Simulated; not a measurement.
## ZrS2 (2H monolayer): the gap up the ladder of methods

Wanted: a ladder of band gaps for ZrS2 (2H monolayer), cheapest first.

Main program and level: unnamed code; density functionals, hybrids and G0W0, plane waves, PAW.

## (1) Starting point

The cell holds 3 atoms: 1 Zr and 2 S. Its edges and angles: a = 3.525 Å, b = 3.525 Å, c = 29.500 Å, α = 90.0°, β = 90.0°, γ = 120.0°. Vacuum lies along c.

The structure was relaxed with PBEsol. The runs that relaxed it are not among those shown. The Coulomb interaction is cut off across the vacuum.

## (2) PBEsol on the 6×6×1 mesh

Levels along a band path, at the cheap level, show where the edges lie and whether the meshes to come will hold them.

This step: DFT, PBEsol, plane waves, PAW; PAW set soft_1.

Contents of input.yaml:

```yaml
crystal:
  lattice:
    - [3.5252198876, 0.0, 0.0]
    - [-1.7626099438, 3.0529299766, 0.0]
    - [0.0, 0.0, 29.5]
  atoms:
    - { symbol: Zr, position: [0.3333333333, 0.6666666667, 0.5] }
    - { symbol: S, position: [0.6666666667, 0.3333333333, 0.5531178447] }
    - { symbol: S, position: [0.6666666667, 0.3333333333, 0.4468821553] }
  periodic: [true, true, false]
kpoints:
  mp_grid: { grid: [6, 6, 1] }
  band_path:
    path:
      - [0, 0, 0]
      - [0.5, 0, 0]
      - [0.3333333333333, 0.3333333333333, 0]
      - [0, 0, 0]
    npoints: 10
hamiltonian:
  xc: pbesol
  pseudopotentials: { kind: paw, paw: { folder: soft_1 }, xc_functional: pbe }
scf:
  occupations: { method: fermi_dirac, width: 0.02 }
  n_extra_bands: 5
output:
  eigenvalues: true
  forces: true
  stress: true
  write_density: true
  write_potential: true
  elf: true
  volumetric_format: npy
```

The run is started by

```console
> dft run input.yaml --threads 4 --pin off --max-ram 17510MiB --backend cpu --events-out ev --progress --plain --runs-dir out
```

Numbers of over 12 decimals in the logs are rounded to 6 here.

Log:

```text
scf.n_extra_bands = 5 over 12 filled bands (N_el = 24.0): the run solves 17 bands
Engine: dft, aarch64-unknown-linux-gnu
Pseudopotentials: kind: paw
Pseudopotential: Zr, paw, valence charge 12, recommended cutoff 420 eV (normal), soft_1/Zr.paw
Pseudopotential: S, paw, valence charge 6, recommended cutoff 420 eV (normal), soft_1/S.paw
Functional definition: PBEsol
  exchange = pbesol_x
  correlation = pbesol_c
Crystal: 3 atoms, lattice volume = 317.486 Å³
Basis set: ecut = 420 eV, 6153 PW (Γ), exchange–correlation on 48×48×400 points (8 copies of the dense FFT grid, shifted against one another)
Bands: 17, of which v1, the nominal top of the filled ones, is band 12 counted from 1 (11 counted from 0)
Symmetry: 12 space group operations
Space group: P-6m2 (ITA 187), of the structure as read, at distance tolerance 6.8e-5 Å
k-points: 7 of 36 (time reversal used)
Non-local potential: Zr, projectors of the file, l = 0: 3, l = 1: 2, l = 2: 2, l = 3: 1
Non-local potential: S, projectors of the file, l = 0: 2, l = 1: 2, l = 2: 1
PAW form: soft (Blöchl's): semilocal exchange-correlation on the pseudo side does not see the compensation charge
PAW frozen core: Zr, regenerated for the run's functional, and the local potential with it (the file was generated under x = pbe(κ = 0.804, μ = 0.219515), c = pbe(β = 0.066725))
PAW frozen core: S, regenerated for the run's functional, and the local potential with it (the file was generated under x = pbe(κ = 0.804, μ = 0.219515), c = pbe(β = 0.066725))
PAW one-centre angular grid: Zr, 590 points (default); XC on 64 Gauss nodes
PAW one-centre angular grid: S, 110 points (default); XC on 64 Gauss nodes
Initial density: superposition of atomic densities (neutral atoms: chi_scale 0, normalization atom)
Initial wavefunctions: pseudopotential atomic-orbital guess
Functional: x = pbesol(κ = 0.804, μ = 0.123457), c = pbesol(β = 0.046)
SCF iter   1: F=—  HF=-5903.359082 eV  |F-HF|=—  |Δ(HF+E_count)|=         —  Δρ=2.22e-2  dr2=2.49e0  ethr=3.10e-3  ⟨swp⟩=18.3  Hψ=1344  notcnv=0
preconditioner: auto → none  [insulator: Δε(μ)=1.579 eV  Ē_g=8.790 eV  σ=0.020 eV  W_gap=1.00  n_scr=16 (ndim 8)  ℏωp=8.3 eV  f_vac=0.753  D(μ)=0.00/eV (n_scr^D=0)  ε∞_Penn≈1.9]
SCF iter   2: F=—  HF=-5902.767820 eV  |F-HF|=—  |Δ(HF+E_count)|=   5.91e-1  Δρ=1.30e-2  dr2=1.05e0  ethr=3.10e-3  ⟨swp⟩=5.0  Hψ=414  notcnv=0  defer=7
SCF iter   3: F=—  HF=-5902.680376 eV  |F-HF|=—  |Δ(HF+E_count)|=   8.74e-2  Δρ=7.49e-3  dr2=5.38e-1  ethr=3.10e-3  ⟨swp⟩=4.9  Hψ=292  notcnv=0  defer=8
SCF iter   4: F=—  HF=-5902.597964 eV  |F-HF|=—  |Δ(HF+E_count)|=   8.24e-2  Δρ=3.84e-3  dr2=8.88e-2  ethr=2.24e-3  ⟨swp⟩=1.9  Hψ=188  notcnv=0  defer=7
SCF iter   5: F=—  HF=-5902.587713 eV  |F-HF|=—  |Δ(HF+E_count)|=   1.03e-2  Δρ=7.83e-4  dr2=1.65e-3  ethr=3.70e-4  ⟨swp⟩=3.4  Hψ=219  notcnv=0  defer=7
SCF iter   6: F=—  HF=-5902.588310 eV  |F-HF|=—  |Δ(HF+E_count)|=   5.97e-4  Δρ=2.70e-4  dr2=3.32e-4  ethr=6.87e-6  ⟨swp⟩=3.1  Hψ=270  notcnv=0  defer=7
SCF iter   7: F=—  HF=-5902.588273 eV  |F-HF|=—  |Δ(HF+E_count)|=   3.67e-5  Δρ=6.26e-5  dr2=1.93e-5  ethr=1.38e-6  ⟨swp⟩=3.1  Hψ=228  notcnv=0  defer=7
SCF iter   8: F=—  HF=-5902.588211 eV  |F-HF|=—  |Δ(HF+E_count)|=   6.21e-5  Δρ=2.94e-5  dr2=3.02e-6  ethr=8.04e-8  ⟨swp⟩=3.4  Hψ=235  notcnv=0  defer=7
SCF iter   9: F=-5902.588210 eV  HF=-5902.588210 eV  |F-HF|=3.26e-8  |Δ(HF+E_count)|=   7.74e-7  Δρ=2.12e-6  dr2=3.82e-8  ethr=4.17e-10  ⟨swp⟩=26.1  Hψ=1591  notcnv=0
SCF 1 converged in 9 iterations: F = -5902.588210 eV  dr2 = 3.82e-8
[...]
NSCF: frozen V_eff on 31 k-points
SCF converged after 9 iterations
Free energy (F): -5902.588210 eV
Harris-Foulkes:  -5902.588210 eV  (|F-HF|=3.26e-8)
Internal energy: -5902.588210 eV  (E = F + TS)
E sigma→0 (E₀):  -5902.588210 eV
Fermi energy:    -6.403641 eV
--- Per-component energies (eV) ---
  E_band       = -487.479606
  E_kinetic    = 527.469415
  E_local      = -29782.331533  (includes V_loc(G=0)·N_el)
  E_nonlocal   = 144.335014
  E_hartree    = 14542.675102
  E_xc         = -330.061149
  E_vxc        = -347.927764  (∫ρ·V_xc dr)
  E_paw        = -4094.057716  (= ΣΔE_a)
  E_vpaw       = -114.395343  (= ΣTr[D̂ρ^β])
  E_aug_tail   = -0.000024  (compensation charges beyond the density's cutoff)
  E_ewald      = 13089.093061
  E_core_change = 0.289620  (= ΣΔE_core)
  E_smearing   = -0.000000  (= −TS)
  E_closure    = -0.000000  (closes the sum)
  Σ components = -5902.588210   (vs F -5902.588210, Δ=0.00e0)
--- Forces (eV/Å), atoms counted from 1 ---
  atom   1  Zr     0.00000000    -0.00000000    -0.00000000
  atom   2  S      0.00000000    -0.00000000     0.00014138
  atom   3  S      0.00000000    -0.00000000    -0.00014138
  max |Σ_I F_I| component: 3.70e-16 eV/Å
--- 2D stress c σ (N/m, compression-positive) ---
        0.003861       0.000000       0.000000
        0.000000       0.003861       0.000000
        0.000000       0.000000       0.000000
  P = ½ c Tr σ = 0.0039 N/m
--- Band table (eV; the first three rows and the last of 7) ---
  k-point 0: bands = [... 8 lower, -8.4082, -7.4146, -7.4146, -7.1995, -4.4537, -2.9821, -2.9821, -2.8580, ... 1 higher]
  k-point 1: bands = [... 8 lower, -8.3220, -8.1440, -7.8371, -6.9197, -5.0503, -2.9915, -2.9554, -2.9139, ... 1 higher]
  k-point 2: bands = [... 8 lower, -9.3451, -8.4690, -7.6411, -7.1454, -5.9147, -2.9254, -2.5734, -2.2459, ... 1 higher]
  k-point 6: bands = [... 8 lower, -9.4260, -9.2158, -8.3228, -7.4524, -5.2562, -3.7119, -1.6328, -1.5290, ... 1 higher]
```

Wall time 3.4 s (4 threads of Arm Neoverse V1, shared host); peak memory 0.51 GiB.

The column dr2 measures how far the density is from self-consistency, as an energy; F and HF (Harris–Foulkes) agree once it is small.

Numbers from this step:

| Quantity | Value |
| --- | --- |
| filled bands | 12 |
| gap | 0.9009 eV |
| valence top at | k = (0.133, 0.133, 0.000) |
| conduction bottom at | k = (0.400, 0.000, 0.000) |
| least direct gap | 1.126 eV |
| cell height | 29.5 Å |
| thickness between outer atoms | 3.134 Å |
| ionisation potential (top face) | 6.851 eV |
| electron affinity (top face) | 5.950 eV |

The gap is indirect, with the least direct gap 0.23 eV higher.

## (3) PBEsol+SOC on the 9×9×1 mesh

The many-body steps leave out spin-orbit coupling, so its effect is taken from a two-component run, with twice the bands.

This step: DFT, PBEsol with spin-orbit coupling, plane waves, PAW; PAW set soft_1.

Changes to input.yaml since step 2:

```diff
@@ -11,3 +11,3 @@
 kpoints:
-  mp_grid: { grid: [6, 6, 1] }
+  mp_grid: { grid: [9, 9, 1] }
   band_path:
@@ -21,6 +21,9 @@
   xc: pbesol
-  pseudopotentials: { kind: paw, paw: { folder: soft_1 }, xc_functional: pbe }
+  pseudopotentials: { kind: paw_fr, paw: { folder: soft_1 }, xc_functional: pbe }
 scf:
   occupations: { method: fermi_dirac, width: 0.02 }
-  n_extra_bands: 5
+  n_extra_bands: 10
+magnetization:
+  noncollinear: true
+  spin_orbit: true
 output:
@@ -29,5 +32 @@
   stress: true
-  write_density: true
-  write_potential: true
-  elf: true
-  volumetric_format: npy
```

Log:

```text
[...]
non-collinear run that drives no moment, with spin-orbit: no starting moment large enough to seed its density (crystal.atoms[].spin), no starting occupations that ask for one, no magnetisation constraint and no magnetic field, so the semilocal B_xc is pinned to zero
Crystal: 3 atoms, lattice volume = 317.486 Å³
Basis set: ecut = 420 eV, 6153 PW (Γ), exchange–correlation on 48×48×400 points (8 copies of the dense FFT grid, shifted against one another)
Bands: 34, of which v1, the nominal top of the filled ones, is band 24 counted from 1 (23 counted from 0)
Symmetry: 12 space group operations + 12 with time reversal
[...]
k-points: 12 of 81 (time reversal used)
Projection manifold: j_resolved (fully-relativistic pseudo-atomic orbitals)
[...]
Fermi energy:    -6.388565 eV
[...]
--- Forces (eV/Å), atoms counted from 1 ---
  atom   1  Zr     0.00000000    -0.00000000    -0.00000000
  atom   2  S      0.00000000    -0.00000000     0.00572188
  atom   3  S      0.00000000    -0.00000000    -0.00572188
  max |Σ_I F_I| component: 4.81e-16 eV/Å
--- 2D stress c σ (N/m, compression-positive) ---
       -0.022163       0.000000       0.000000
        0.000000      -0.022163       0.000000
        0.000000       0.000000       0.000000
  P = ½ c Tr σ = -0.0222 N/m
--- Band table (eV; the first three rows and the last of 12) ---
  k-point 0: bands = [... 20 lower, -7.3843, -7.3843, -7.1998, -7.1998, -4.4524, -4.4524, -3.0104, -3.0104, ... 6 higher]
  k-point 1: bands = [... 20 lower, -7.6248, -7.6248, -6.9372, -6.9372, -4.7272, -4.7272, -3.0381, -3.0381, ... 6 higher]
  k-point 2: bands = [... 20 lower, -7.9759, -7.9759, -6.9791, -6.9791, -5.4128, -5.4128, -3.0258, -3.0258, ... 6 higher]
  k-point 11: bands = [... 20 lower, -8.3480, -8.2978, -7.4580, -7.4482, -5.2974, -5.2128, -3.7124, -3.7097, ... 6 higher]
[key lines of the parts left out:]
SCF converged after 8 iterations
Magnetization: |M| = 0.0000 μB,  M = (+0.0000, +0.0000, +0.0000) μB
Free energy (F): -5903.438188 eV
```

Wall time 25 s (4 threads); peak memory 1.2 GiB; 98 s of CPU time.

Numbers from this step:

- filled bands: 24
- gap: 0.8895 eV
- valence top at: k = (0.111, 0.111, 0.000)
- conduction bottom at: k = (0.400, 0.000, 0.000)
- least direct gap: 1.097 eV
- cell height: 29.5 Å
- thickness between outer atoms: 3.134 Å
- ionisation potential (top face): 6.838 eV
- electron affinity (top face): 5.949 eV

The gap stands −0.01 eV against PBEsol, no more than the change of mesh can make.

## (4) r2SCAN on the 9×9×1 mesh

r2SCAN sits between gradient functionals and hybrids in what it does to gaps, at little more than semilocal cost.

This step: DFT, r2SCAN, plane waves, PAW; PAW set soft_1.

input.yaml, the sections that differ from step 3:

```yaml
kpoints:
  mp_grid: { grid: [9, 9, 1] }
  band_path:
    path:
      - [0.0, 0.0, 0.0]
      - [0.5, 0.0, 0.0]
      - [0.3333333333, 0.3333333333, 0.0]
      - [0.1333333333, 0.1333333333, 0.0]
      - [0.4, 0.0, 0.0]
      - [0.2, 0.2, 0.0]
    npoints: 1
hamiltonian:
  xc: r2scan
  pseudopotentials: { kind: paw, paw: { folder: soft_1 } }
scf:
  occupations: { method: fixed }
  n_extra_bands: 5
# crystal, output: as in step 3
# magnetization: removed
```

Log:

```text
[...]
Crystal: 3 atoms, lattice volume = 317.486 Å³
Basis set: ecut = 500 eV, 8027 PW (Γ), exchange–correlation on 108×108×864 points (64 copies of the dense FFT grid, shifted against one another)
Bands: 17, of which v1, the nominal top of the filled ones, is band 12 counted from 1 (11 counted from 0)
Symmetry: 12 space group operations
[...]
k-point 0: bands = [... 8 lower, -8.7579, -7.7832, -7.7832, -7.5094, -4.3438, -3.0045, -3.0045, -2.8222, ... 1 higher]
  k-point 1: bands = [... 8 lower, -8.6360, -8.3250, -7.9971, -7.2536, -4.6382, -3.0153, -2.8980, -2.8602, ... 1 higher]
  k-point 2: bands = [... 8 lower, -9.0599, -8.4481, -8.3318, -7.2888, -5.3442, -2.9892, -2.7258, -2.7033, ... 1 higher]
  k-point 11: bands = [... 8 lower, -9.7439, -9.5870, -8.6530, -7.7922, -5.2528, -3.5753, -1.5898, -1.4479, ... 1 higher]
[key lines of the parts left out:]
SCF converged after 10 iterations
Free energy (F): -6011.361175 eV
Fermi energy:    -7.162939 eV
P = ½ c Tr σ = 2.1551 N/m
```

Wall time 7.8 s (4 threads); peak memory 1.1 GiB; 29 s of CPU time.

Numbers from this step:

```
gap                             : 1.281 eV
valence top at                  : k = (0.111, 0.111, 0.000)
conduction bottom at            : k = (0.400, 0.000, 0.000)
least direct gap                : 1.487 eV
ionisation potential (top face) : 7.163 eV
electron affinity (top face)    : 5.882 eV
```

The gap stands +0.38 eV against PBEsol.

## (5) HSE06 on the 6×6×1 mesh

HSE06 mixes in a quarter of exact exchange at short range. Exchange couples all pairs of k points, which makes a full band path dear, so levels are read on the mesh and at chosen points.

This step: DFT, HSE06, plane waves, PAW; PAW set soft_1.

Changes to input.yaml since step 4:

```diff
@@ -11,3 +11,3 @@
 kpoints:
-  mp_grid: { grid: [9, 9, 1] }
+  mp_grid: { grid: [6, 6, 1] }
   band_path:
@@ -22,3 +22,3 @@
 hamiltonian:
-  xc: r2scan
+  xc: hse06
   pseudopotentials: { kind: paw, paw: { folder: soft_1 } }
@@ -27,5 +27,4 @@
   n_extra_bands: 5
+  convergence: { dr2_threshold: 1.0e-10 }
 output:
   eigenvalues: true
-  forces: true
-  stress: true
```

Log:

```text
[...]
davidson cushion auto → on  (no smearing: the cushion is to keep the highest requested band from converging to the state above it; pin scf.eigensolver.cushion to override)
Crystal: 3 atoms, lattice volume = 317.486 Å³
Basis set: ecut = 420 eV, 6153 PW (Γ)
Bands: 17, of which v1, the nominal top of the filled ones, is band 12 counted from 1 (11 counted from 0)
Symmetry: 12 space group operations
[...]
k-points: 7 of 36 (time reversal used)
[...]
k-point 0: bands = [... 8 lower, -9.1892, -8.1334, -8.1334, -7.9172, -4.0516, -2.7242, -2.7242, -2.4581, ... 1 higher]
  k-point 1: bands = [... 8 lower, -9.1328, -8.9173, -8.6000, -7.6285, -4.7216, -2.6704, -2.5957, -2.4994, ... 1 higher]
  k-point 2: bands = [... 8 lower, -10.2697, -9.3121, -8.4047, -7.8766, -5.6879, -2.4969, -2.0575, -1.8893, ... 1 higher]
  k-point 6: bands = [... 8 lower, -10.3360, -10.1619, -9.1567, -8.2309, -5.0066, -3.2272, -1.2320, -1.0053, ... 1 higher]
  the weakly bound empty levels are not read free of the cell's end (exact_exchange)
[key lines of the parts left out:]
Free energy (F): -5995.690495 eV
Fermi energy:    -7.614102 eV
```

The job ended after 59 s (4 threads; peak memory 3.8 GiB; 3.7 min of CPU time).

This step gave:

- gap: 1.800 eV
- valence top at: k = (0.133, 0.133, 0.000)
- conduction bottom at: k = (0.400, 0.000, 0.000)
- least direct gap: 2.094 eV
- ionisation potential (top face): 7.562 eV
- electron affinity (top face): 5.762 eV

The gap stands +0.90 eV against PBEsol.

## (6) PBE0 on the 6×6×1 mesh

PBE0 differs from HSE06 by long-range exchange, so the pair shows what that tail is worth.

This step: DFT, PBE0, plane waves, PAW; PAW set soft_1.

Changes to input.yaml since step 5:

```diff
@@ -22,3 +22,3 @@
 hamiltonian:
-  xc: hse06
+  xc: pbe0
   pseudopotentials: { kind: paw, paw: { folder: soft_1 } }
@@ -27,3 +27,2 @@
   n_extra_bands: 5
-  convergence: { dr2_threshold: 1.0e-10 }
 output:
```

Log:

```text
[...]
Crystal: 3 atoms, lattice volume = 317.486 Å³
Basis set: ecut = 420 eV, 6153 PW (Γ)
Bands: 17, of which v1, the nominal top of the filled ones, is band 12 counted from 1 (11 counted from 0)
Symmetry: 12 space group operations
[...]
k-points: 7 of 36 (time reversal used)
[...]
k-point 0: bands = [... 8 lower, -9.5881, -8.5039, -8.5039, -8.2999, -3.6857, -2.3741, -2.3741, -2.0822, ... 1 higher]
  k-point 1: bands = [... 8 lower, -9.5271, -9.3107, -8.9818, -8.0036, -4.3606, -2.3208, -2.2237, -2.1311, ... 1 higher]
  k-point 2: bands = [... 8 lower, -10.6807, -9.7092, -8.7826, -8.2615, -5.3467, -2.1281, -1.6845, -1.5284, ... 1 higher]
  k-point 6: bands = [... 8 lower, -10.7526, -10.5658, -9.5567, -8.6250, -4.6450, -2.8573, -0.8662, -0.6288, ... 1 higher]
  the weakly bound empty levels are not read free of the cell's end (exact_exchange)
[key lines of the parts left out:]
Free energy (F): -5995.792402 eV
Fermi energy:    -7.992220 eV
```

It took 59 s on 4 threads; peak memory 3.8 GiB.

Numbers from this step:

```
gap                             : 2.510 eV
valence top at                  : k = (0.133, 0.133, 0.000)
conduction bottom at            : k = (0.400, 0.000, 0.000)
least direct gap                : 2.822 eV
ionisation potential (top face) : 7.936 eV
electron affinity (top face)    : 5.427 eV
```

The gap stands +1.61 eV against PBEsol.

[end of part 1 of 2]

[Paths, hosts, dates, memory and timing lines, banners, echoed tables and standing remarks are left out of the program output.]

[Logs are printed without paths, hosts, clocks, repeated set-up lines and the standing remarks that a program may print on its own settings, such as how far it seeks lower states.]

[Runs of the session that timed out or met a known fault of the program may be left out.]

[Cells called generated may have been cut or substituted from an entry of the Crystallography Open Database or the Materials Project.]

[Hosts, paths, dates, database ids (printed as entryN), source tags and the programs' standing remarks are cut or masked in the printed files.]
